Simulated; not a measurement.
# Lattice and modes of GaAs(1−x)Sb(x) (zinc blende start)

Aim: how do volume and zone-centre modes change with x in GaAs(1−x)Sb(x) (zinc blende start)?

Program: an electronic-structure code. Level of theory: DFT LDA, scalar-relativistic, plane waves, PAW; PAW set soft_1. Results are calculated unless marked as measured.

## Step 1: The starting structure

The structure is cubic, space group F-43m (No. 216). The conventional cell has a = 5.650 Å, b = 5.650 Å, c = 5.650 Å, α = 90.00°, β = 90.00°, γ = 90.00°. Nearest to Ga lie 4 As at 2.45 Å. Nearest to As lie 4 Ga at 2.45 Å. Farther neighbours are not listed.

## Step 2: First relaxation: x = 0

The cell for x = 0 and its atoms are relaxed from a typed start.

Input file input.yaml:

```yaml
crystal:
  lattice:
    - [5.65, 0.0, 0.0]
    - [0.0, 5.65, 0.0]
    - [0.0, 0.0, 5.65]
  atoms:
    - { symbol: Ga, position: [0.0, 0.0, 0.0] }
    - { symbol: Ga, position: [0.5, 0.5, 0.0] }
    - { symbol: Ga, position: [0.5, 0.0, 0.5] }
    - { symbol: Ga, position: [0.0, 0.5, 0.5] }
    - { symbol: As, position: [0.25, 0.25, 0.25] }
    - { symbol: As, position: [0.75, 0.75, 0.25] }
    - { symbol: As, position: [0.75, 0.25, 0.75] }
    - { symbol: As, position: [0.25, 0.75, 0.75] }
kpoints:
  mp_grid: { grid: [6, 6, 6], shift: [0.5, 0.5, 0.5] }
hamiltonian:
  xc: lda
  pseudopotentials: { kind: paw, paw: { folder: soft_1 }, xc_functional: pbe }
scf:
  occupations: { method: gaussian, width: 0.02 }
output:
  forces: true
  stress: true
  eigenvalues: true
relax:
  adjacent_minimum: "off"
  f_tol: 0.004
  max_steps: 80
  cell: { stress_tol: 0.04 }
```

Command:

```bash
> dft run input.yaml --threads 4 --pin off --max-ram 16384MiB --backend cpu --events-out ev --progress --plain --runs-dir out
```

Numbers of over 12 decimals in the logs are rounded to 6 here.

The log of the run:

```text
Engine: dft, aarch64-unknown-linux-gnu
Pseudopotentials: kind: paw
Pseudopotential: Ga, paw, valence charge 13, recommended cutoff 420 eV (normal), soft_1/Ga.paw
Pseudopotential: As, paw, valence charge 15, recommended cutoff 420 eV (normal), soft_1/As.paw
Functional definition: SPW92
  exchange = slater_x
  correlation = pw_c
Crystal: 8 atoms, lattice volume = 180.362 Å³
[...]
- [5.603125, 0, 0]
    - [0, 5.603125, 0]
    - [0, 0, 5.603125]
  atoms:
    - { symbol: Ga, position: [0, 0, 0] }
    - { symbol: Ga, position: [0.5, 0.5, 0] }
    - { symbol: Ga, position: [0.5, 0, 0.5] }
    - { symbol: Ga, position: [0, 0.5, 0.5] }
    - { symbol: As, position: [0.25, 0.25, 0.25] }
    - { symbol: As, position: [0.750000, 0.750000, 0.25] }
    - { symbol: As, position: [0.750000, 0.25, 0.750000] }
    - { symbol: As, position: [0.25, 0.750000, 0.750000] }
[key lines of the parts left out:]
SCF converged after 6 iterations
Free energy (F): -33925.229016 eV
Fermi energy:    8.405541 eV
P = ⅓ Tr σ = 0.0100 GPa (0.100 kbar)
```

It took 13 s on 4 threads of Arm Neoverse V2, shared host; peak memory 0.56 GiB.

Relaxation path:

```tsv
step	energy less that of the first step (eV)	largest force component (eV/Å)	pressure (GPa)	volume (Å³)
1	0.0000	0.0000	-1.74	180.36
2	-0.0249	0.0000	-0.23	176.48
3	-0.0253	0.0000	0.01	175.91
4*	-0.0246	0.0000	0.01	175.91
```

Relaxation steps marked * repeat the geometry before them on a plane-wave basis chosen anew for their cell, so energy and pressure can jump there.

Forces are held to the 96 operations that the run works with; a distortion that breaks them can't arise in this run.

```tsv
conventional cell, symmetrised	before	after	change
a (Å)	5.650	5.603	-0.8 %
b (Å)	5.650	5.603	-0.8 %
c (Å)	5.650	5.603	-0.8 %
volume (Å³/atom)	22.55	21.99	-2.5 %
```

Numbers from this step:

| Item | Value |
| --- | --- |
| pressure | 0.009979 GPa |
| gap on the k-mesh | 1.103 eV |
| volume per atom | 21.99 Å³ |

The relaxation ends at 21.99 Å³/atom.

## Step 3: A member of the series: x = 0

The relaxation for x = 0 is finished with tight tolerances.

input.yaml, the sections that differ from step 2:

```yaml
crystal:
  lattice:
    - [5.6031254, 0.0, 0.0]
    - [0.0, 5.6031254, 0.0]
    - [0.0, 0.0, 5.6031254]
  atoms:
    - { symbol: Ga, position: [0.0, 0.0, 0.0] }
    - { symbol: Ga, position: [0.5, 0.5, 0.0] }
    - { symbol: Ga, position: [0.5, 0.0, 0.5] }
    - { symbol: Ga, position: [0.0, 0.5, 0.5] }
    - { symbol: As, position: [0.25, 0.25, 0.25] }
    - { symbol: As, position: [0.75, 0.75, 0.25] }
    - { symbol: As, position: [0.75, 0.25, 0.75] }
    - { symbol: As, position: [0.25, 0.75, 0.75] }
scf:
  occupations: { method: fixed }
relax:
  adjacent_minimum: "off"
  f_tol: 0.001
  max_steps: 60
  cell: { stress_tol: 0.01 }
# kpoints, hamiltonian, output: as in step 2
```

The log of the run:

```text
[...]
Crystal: 8 atoms, lattice volume = 175.910 Å³
Basis set: ecut = 420 eV, 3407 PW (Γ)
Bands: 68, of which v1, the nominal top of the filled ones, is band 56 counted from 1 (55 counted from 0)
Symmetry: 96 space group operations
[...]
k-points: 10 of 216 (time reversal used)
[...]
cell:  # Å, volume = 175.9305 Å³
    - [5.603341, 0, 0]
    - [0, 5.603341, 0]
    - [0, 0, 5.603341]
  atoms:
    - { symbol: Ga, position: [0, 0, 0] }
    - { symbol: Ga, position: [0.5, 0.5, 0] }
    - { symbol: Ga, position: [0.5, 0, 0.5] }
    - { symbol: Ga, position: [0, 0.5, 0.5] }
    - { symbol: As, position: [0.25, 0.25, 0.25] }
    - { symbol: As, position: [0.75, 0.75, 0.25] }
    - { symbol: As, position: [0.75, 0.25, 0.75] }
    - { symbol: As, position: [0.25, 0.75, 0.75] }
[key lines of the parts left out:]
SCF converged after 6 iterations
Free energy (F): -33925.229014 eV
Fermi energy:    7.852532 eV
P = ⅓ Tr σ = 0.0015 GPa (0.015 kbar)
```

Elapsed: 9.5 s, on 4 threads; peak memory 0.54 GiB.

Little changed from the start: no atom moved by 0.005 Å and no cell edge by 0.1 %.

The forces vanish by symmetry.

## Step 4: Zone-centre modes of the member: x = 0

The zone-centre modes follow for x = 0. This cell is a multiple of the primitive cell of the parent lattice, whose zone-edge modes fold onto its centre.

input.yaml, the sections that differ from step 3:

```yaml
crystal:
  lattice:
    - [5.6033405074, 0.0, 0.0]
    - [0.0, 5.6033405074, 0.0]
    - [0.0, 0.0, 5.6033405074]
  atoms:
    - { symbol: Ga, position: [0.0, 0.0, 0.0] }
    - { symbol: Ga, position: [0.5, 0.5, 0.0] }
    - { symbol: Ga, position: [0.5, 0.0, 0.5] }
    - { symbol: Ga, position: [0.0, 0.5, 0.5] }
    - { symbol: As, position: [0.25, 0.25, 0.25] }
    - { symbol: As, position: [0.75, 0.75, 0.25] }
    - { symbol: As, position: [0.75, 0.25, 0.75] }
    - { symbol: As, position: [0.25, 0.75, 0.75] }
output:
  eigenvalues: true
phonons:
  method: dfpt
# kpoints, hamiltonian, scf: as in step 3
# relax: removed
```

The log of the run:

```text
[...]
Crystal: 8 atoms, lattice volume = 175.930 Å³
Basis set: ecut = 420 eV, 3407 PW (Γ), exchange–correlation on 80×80×80 points (8 copies of the dense FFT grid, shifted against one another)
Bands: 68, of which v1, the nominal top of the filled ones, is band 56 counted from 1 (55 counted from 0)
Symmetry: 96 space group operations
k-points: 63 of 216 (irreducible under 2 space group operations, time reversal used)
[...]
SCF iter   1: F=—  HF=-33925.845241 eV  |F-HF|=—  |Δ(HF+E_count)|=         —  Δρ=4.25e-2  dr2=2.01e0  ethr=3.10e-3  ⟨swp⟩=4.8  Hψ=13636  notcnv=0  defer=542
[...]
SCF iter  11: F=-33925.229016 eV  HF=-33925.229016 eV  |F-HF|=7.28e-12  |Δ(HF+E_count)|=  5.09e-11  Δρ=6.66e-8  dr2=5.62e-12  ethr=1.00e-12  ⟨swp⟩=12.0  Hψ=26326  notcnv=0
SCF 1 converged in 11 iterations: F = -33925.229016 eV  dr2 = 5.62e-12
[...]
DFPT response loops at Γ: preconditioner auto → Resta (q_TF=auto, 2.530 Å⁻¹)  ε∞=7.4 (no band partly filled); β = 1.00, the filter's whole step (`scf.mixing.beta` (0.50) is not read by the response loops at its default; to damp them type it under 1.00, their step now; it binds the ground state too); Broyden in place of MSR1
SCF converged after 11 iterations
Free energy (F): -33925.229016 eV
[...]
Internal energy: -33925.229016 eV  (E = F + TS)
E sigma→0 (E₀):  -33925.229016 eV
Fermi energy:    7.852532 eV
[...]
--- Band table (eV; the first three rows and the last of 63) ---
  k-point 0: bands = [... 52 lower, 5.2721, 6.7199, 7.8525, 7.8525, 9.3198, 9.4224, 9.4224, 9.4224, ... 8 higher]
  k-point 1: bands = [... 52 lower, 5.5036, 5.5199, 7.2864, 7.3730, 9.5448, 10.0981, 10.0981, 10.1827, ... 8 higher]
  k-point 2: bands = [... 52 lower, 5.7566, 5.9508, 6.5156, 6.5751, 9.8790, 10.3878, 11.0771, 11.2744, ... 8 higher]
  k-point 62: bands = [... 52 lower, 5.7566, 5.9508, 6.5156, 6.5751, 9.8790, 10.3878, 11.0771, 11.2744, ... 8 higher]
--- Phonons (Γ-DFPT): 2 representative perturbations + reference, on 63 of 216 k-points (Σ response iterations 8) ---
  k mesh reduced under 2 symmetry operations, with k and −k counted as one. Each operation leaves every solved perturbation unchanged. A smaller set is not used because it would not reduce the number of displacements times k-points to solve
  ASR residual: 6.841e-5 → 0.000e0 eV/Å²; symmetrization residual: 9.277e-6 eV/Å²
  ASR residual per site (eV/Å²): 6.84e-5 6.84e-5 6.84e-5 6.84e-5 4.85e-5 4.85e-5 4.85e-5 4.85e-5
  Γ frequencies (cm⁻¹): 0.00 0.00 0.00 75.38 75.38 75.38 75.38 75.38 75.38 220.83 220.83 220.83 236.03 236.03 236.03 253.60 253.60 253.60 253.60 253.60 253.60 268.74 268.74 268.74
  non-analytic LO–TO correction: not included (Born effective charges unavailable; polar crystals: no LO–TO splitting at Γ)
```

It took 77 s on 4 threads; peak memory 2.5 GiB; 5 min of CPU time.

This step gave:

```
sum-rule residual before enforcement                            : 6.84e-5 eV/Å²
highest mode at the zone centre of this cell (no LO-TO term)    : 268.7 cm⁻¹
lowest mode at the zone centre of this cell, translations apart : 75.38 cm⁻¹
```

Without the LO-TO term. Patterns of degenerate modes are one choice out of their space. The modes at Γ (shares of kinetic energy by element, %):

```tsv
mode	frequency (cm⁻¹)	Ga %	As %
1	0.0	48	52
2	0.0	48	52
3	0.0	48	52
4	75.4	56	44
5	75.4	56	44
6	75.4	56	44
7	75.4	56	44
8	75.4	56	44
9	75.4	56	44
10	220.8	0	100
11	220.8	0	100
12	220.8	0	100
13	236.0	100	0
14	236.0	100	0
15	236.0	100	0
16	253.6	44	56
17	253.6	44	56
18	253.6	44	56
19	253.6	44	56
20	253.6	44	56
21	253.6	44	56
22	268.7	52	48
23	268.7	52	48
24	268.7	52	48
```

Displacements in mode 8 (75.4 cm⁻¹), the largest set to 1:
```
Ga1  1.00  0.14 -0.02
Ga2 -0.11 -0.03  0.02
Ga3  0.11 -0.14  0.08
Ga4 -1.00  0.03 -0.08
As5  0.07  0.33  0.55
As6  0.02  0.42 -0.55
As7 -0.02 -0.33  0.40
As8 -0.07 -0.42 -0.40
```

Displacements in mode 19 (253.6 cm⁻¹), the largest set to 1:
```
Ga1 -0.88  0.64  0.40
Ga2  0.35  0.04 -0.40
Ga3 -0.35 -0.64  0.28
Ga4  0.88 -0.04 -0.28
As5 -0.75  0.23  0.34
As6  0.00  0.36 -0.34
As7  0.00 -0.23  1.00
As8  0.75 -0.36 -1.00
```

Without the field, and with the three translations set apart, the lowest mode of the cell is real, 75.4 cm⁻¹, and the highest lies at 268.7 cm⁻¹.

## Step 5: First relaxation: x = 1

The cell for x = 1 and its atoms are relaxed from a typed start.

System of this step: GaSb. Symmetry: F-43m, No. 216, cubic system. Conventional cell: a = 6.100 Å, b = 6.100 Å, c = 6.100 Å, α = 90.00°, β = 90.00°, γ = 90.00°. Ga has 4 Sb at 2.64 Å nearest. Sb has 4 Ga at 2.64 Å nearest. Farther neighbours are not listed.

Input file input.yaml:

```yaml
crystal:
  lattice:
    - [6.1, 0.0, 0.0]
    - [0.0, 6.1, 0.0]
    - [0.0, 0.0, 6.1]
  atoms:
    - { symbol: Ga, position: [0.0, 0.0, 0.0] }
    - { symbol: Ga, position: [0.5, 0.5, 0.0] }
    - { symbol: Ga, position: [0.5, 0.0, 0.5] }
    - { symbol: Ga, position: [0.0, 0.5, 0.5] }
    - { symbol: Sb, position: [0.25, 0.25, 0.25] }
    - { symbol: Sb, position: [0.75, 0.75, 0.25] }
    - { symbol: Sb, position: [0.75, 0.25, 0.75] }
    - { symbol: Sb, position: [0.25, 0.75, 0.75] }
kpoints:
  mp_grid: { grid: [6, 6, 6], shift: [0.5, 0.5, 0.5] }
hamiltonian:
  xc: lda
  pseudopotentials: { kind: paw, paw: { folder: soft_1 }, xc_functional: pbe }
scf:
  occupations: { method: gaussian, width: 0.02 }
output:
  forces: true
  stress: true
  eigenvalues: true
relax:
  adjacent_minimum: "off"
  f_tol: 0.004
  max_steps: 80
  cell: { stress_tol: 0.04 }
```

The log of the run:

```text
[...]
Crystal: 8 atoms, lattice volume = 226.981 Å³
Basis set: ecut = 420 eV, 4385 PW (Γ)
Bands: 68, of which v1, the nominal top of the filled ones, is band 56 counted from 1 (55 counted from 0)
Symmetry: 96 space group operations
[...]
k-points: 10 of 216 (time reversal used)
[...]
- [0, 6.050023, 0]
    - [0, 0, 6.050023]
  atoms:
    - { symbol: Ga, position: [0, 0, 0] }
    - { symbol: Ga, position: [0.500000, 0.500000, 0] }
    - { symbol: Ga, position: [0.500000, 0, 0.500000] }
    - { symbol: Ga, position: [0, 0.500000, 0.500000] }
    - { symbol: Sb, position: [0.250000, 0.250000, 0.250000] }
    - { symbol: Sb, position: [0.750000, 0.750000, 0.250000] }
    - { symbol: Sb, position: [0.750000, 0.250000, 0.750000] }
    - { symbol: Sb, position: [0.250000, 0.750000, 0.750000] }
[key lines of the parts left out:]
SCF converged after 6 iterations
Free energy (F): -40172.489175 eV
Fermi energy:    8.080766 eV
P = ⅓ Tr σ = -0.0359 GPa (-0.359 kbar)
```

It took 16 s on 4 threads; peak memory 0.63 GiB; 63 s of CPU time.

The steps of the relaxation:

```tsv
step	energy less that of the first step (eV)	largest force component (eV/Å)	pressure (GPa)	volume (Å³)
1	0.0000	0.0000	-1.33	226.98
2	-0.0183	0.0000	0.76	218.41
3	-0.0247	0.0000	-0.04	221.45
4*	-0.0241	0.0000	-0.04	221.45
```

Relaxation steps marked * repeat the geometry before them on a plane-wave basis chosen anew for their cell, so energy and pressure can jump there.

Forces are held to the 96 operations that the run works with; a distortion that breaks them can't arise in this run.

```tsv
conventional cell, symmetrised	before	after	change
a (Å)	6.100	6.050	-0.8 %
b (Å)	6.100	6.050	-0.8 %
c (Å)	6.100	6.050	-0.8 %
volume (Å³/atom)	28.37	27.68	-2.4 %
```

The relaxation ends at 27.68 Å³/atom.

## Step 6: A member of the series: x = 1

The relaxation for x = 1 is finished with tight tolerances.

input.yaml, the sections that differ from step 5:

```yaml
crystal:
  lattice:
    - [6.0500228877, 0.0, 0.0]
    - [0.0, 6.0500228877, 0.0]
    - [0.0, 0.0, 6.0500228877]
  atoms:
    - { symbol: Ga, position: [0.0, 0.0, 0.0] }
    - { symbol: Ga, position: [0.5, 0.5, 0.0] }
    - { symbol: Ga, position: [0.5, 0.0, 0.5] }
    - { symbol: Ga, position: [0.0, 0.5, 0.5] }
    - { symbol: Sb, position: [0.25, 0.25, 0.25] }
    - { symbol: Sb, position: [0.75, 0.75, 0.25] }
    - { symbol: Sb, position: [0.75, 0.25, 0.75] }
    - { symbol: Sb, position: [0.25, 0.75, 0.75] }
scf:
  occupations: { method: fixed }
relax:
  adjacent_minimum: "off"
  f_tol: 0.001
  max_steps: 60
  cell: { stress_tol: 0.01 }
# kpoints, hamiltonian, output: as in step 5
```

The log of the run:

```text
[...]
Crystal: 8 atoms, lattice volume = 221.448 Å³
Basis set: ecut = 420 eV, 4385 PW (Γ)
Bands: 68, of which v1, the nominal top of the filled ones, is band 56 counted from 1 (55 counted from 0)
Symmetry: 96 space group operations
[...]
k-points: 10 of 216 (time reversal used)
[...]
- [6.048723, 0, 0]
    - [0, 6.048723, 0]
    - [0, 0, 6.048723]
  atoms:
    - { symbol: Ga, position: [0, 0, 0] }
    - { symbol: Ga, position: [0.500000, 0.500000, 0] }
    - { symbol: Ga, position: [0.500000, 0, 0.500000] }
    - { symbol: Ga, position: [0, 0.500000, 0.500000] }
    - { symbol: Sb, position: [0.250000, 0.250000, 0.250000] }
    - { symbol: Sb, position: [0.75, 0.75, 0.250000] }
    - { symbol: Sb, position: [0.75, 0.250000, 0.75] }
    - { symbol: Sb, position: [0.250000, 0.75, 0.75] }
[key lines of the parts left out:]
SCF converged after 7 iterations
Free energy (F): -40172.489187 eV
Fermi energy:    7.821048 eV
P = ⅓ Tr σ = 0.0000 GPa (0.000 kbar)
```

It took 16 s on 4 threads; peak memory 0.62 GiB.

Little changed from the start: no atom moved by 0.005 Å and no cell edge by 0.1 %.

The forces vanish by symmetry.

## Step 7: Zone-centre modes of the member: x = 1

The zone-centre modes follow for x = 1. This cell is a multiple of the primitive cell of the parent lattice, whose zone-edge modes fold onto its centre.

input.yaml, the sections that differ from step 6:

```yaml
crystal:
  lattice:
    - [6.0487231538, 0.0, 0.0]
    - [0.0, 6.0487231538, 0.0]
    - [0.0, 0.0, 6.0487231538]
  atoms:
    - { symbol: Ga, position: [0.0, 0.0, 0.0] }
    - { symbol: Ga, position: [0.5, 0.5, 0.0] }
    - { symbol: Ga, position: [0.5, 0.0, 0.5] }
    - { symbol: Ga, position: [0.0, 0.5, 0.5] }
    - { symbol: Sb, position: [0.25, 0.25, 0.25] }
    - { symbol: Sb, position: [0.75, 0.75, 0.25] }
    - { symbol: Sb, position: [0.75, 0.25, 0.75] }
    - { symbol: Sb, position: [0.25, 0.75, 0.75] }
output:
  eigenvalues: true
phonons:
  method: dfpt
# kpoints, hamiltonian, scf: as in step 6
# relax: removed
```

The log of the run:

```text
[...]
Crystal: 8 atoms, lattice volume = 221.305 Å³
Basis set: ecut = 420 eV, 4385 PW (Γ), exchange–correlation on 96×96×96 points (8 copies of the dense FFT grid, shifted against one another)
Bands: 68, of which v1, the nominal top of the filled ones, is band 56 counted from 1 (55 counted from 0)
Symmetry: 96 space group operations
k-points: 63 of 216 (irreducible under 2 space group operations, time reversal used)
[...]
k-point 1: bands = [... 52 lower, 5.4815, 5.5493, 7.2389, 7.3053, 8.9724, 9.5329, 9.5329, 9.5766, ... 8 higher]
  k-point 2: bands = [... 52 lower, 5.7741, 5.9637, 6.4755, 6.5503, 9.2087, 9.5918, 10.4934, 10.7421, ... 8 higher]
  k-point 62: bands = [... 52 lower, 5.7741, 5.9637, 6.4755, 6.5503, 9.2087, 9.5918, 10.4934, 10.7421, ... 8 higher]
[...]
ASR residual: 1.085e-4 → 0.000e0 eV/Å²; symmetrization residual: 3.090e-5 eV/Å²
[...]
[key lines of the parts left out:]
SCF converged after 10 iterations
Free energy (F): -40172.489188 eV
Fermi energy:    7.821049 eV
```

Wall time 100 s (4 threads); peak memory 3 GiB; 6.5 min of CPU time.

Without the LO-TO term. Patterns of degenerate modes are one choice out of their space. The modes at Γ (shares of kinetic energy by element, %):

```tsv
mode	frequency (cm⁻¹)	Ga %	Sb %
1	0.0	36	64
2	0.0	36	64
3	0.0	36	64
4	53.1	41	59
5	53.1	41	59
6	53.1	41	59
7	53.1	41	59
8	53.1	41	59
9	53.1	41	59
10	159.8	0	100
11	159.8	0	100
12	159.8	0	100
13	207.9	100	0
14	207.9	100	0
15	207.9	100	0
16	209.8	59	41
17	209.8	59	41
18	209.8	59	41
19	209.8	59	41
20	209.8	59	41
21	209.8	59	41
22	226.1	64	36
23	226.1	64	36
24	226.1	64	36
```

Displacements in mode 9 (53.1 cm⁻¹), the largest set to 1:
```
Ga1 -0.07  0.08  1.00
Ga2  0.06 -0.63 -1.00
Ga3 -0.06 -0.08 -0.93
Ga4  0.07  0.63  0.93
Sb5 -0.22  0.87  0.27
Sb6 -0.28 -0.88 -0.27
Sb7  0.28 -0.87 -0.38
Sb8  0.22  0.88  0.38
```

Displacements in mode 12 (159.8 cm⁻¹), the largest set to 1:
```
Ga1  0.00  0.00  0.00
Ga2  0.00  0.00  0.00
Ga3  0.00  0.00  0.00
Ga4  0.00  0.00  0.00
Sb5  0.22 -1.00  0.24
Sb6 -0.22  1.00  0.24
Sb7 -0.22 -1.00 -0.24
Sb8  0.22  1.00 -0.24
```

Without the field, and with the three translations set apart, the lowest mode of the cell is real, 53.1 cm⁻¹, and the highest lies at 226.1 cm⁻¹.

(Continued in part 2 of 2.)

[Logs are printed without paths, hosts, clocks, repeated set-up lines and the standing remarks that a program may print on its own settings, such as how far it seeks lower states.]

[Hosts, paths, dates, database ids (printed as entryN), source tags and the programs' standing remarks are cut or masked in the printed files.]
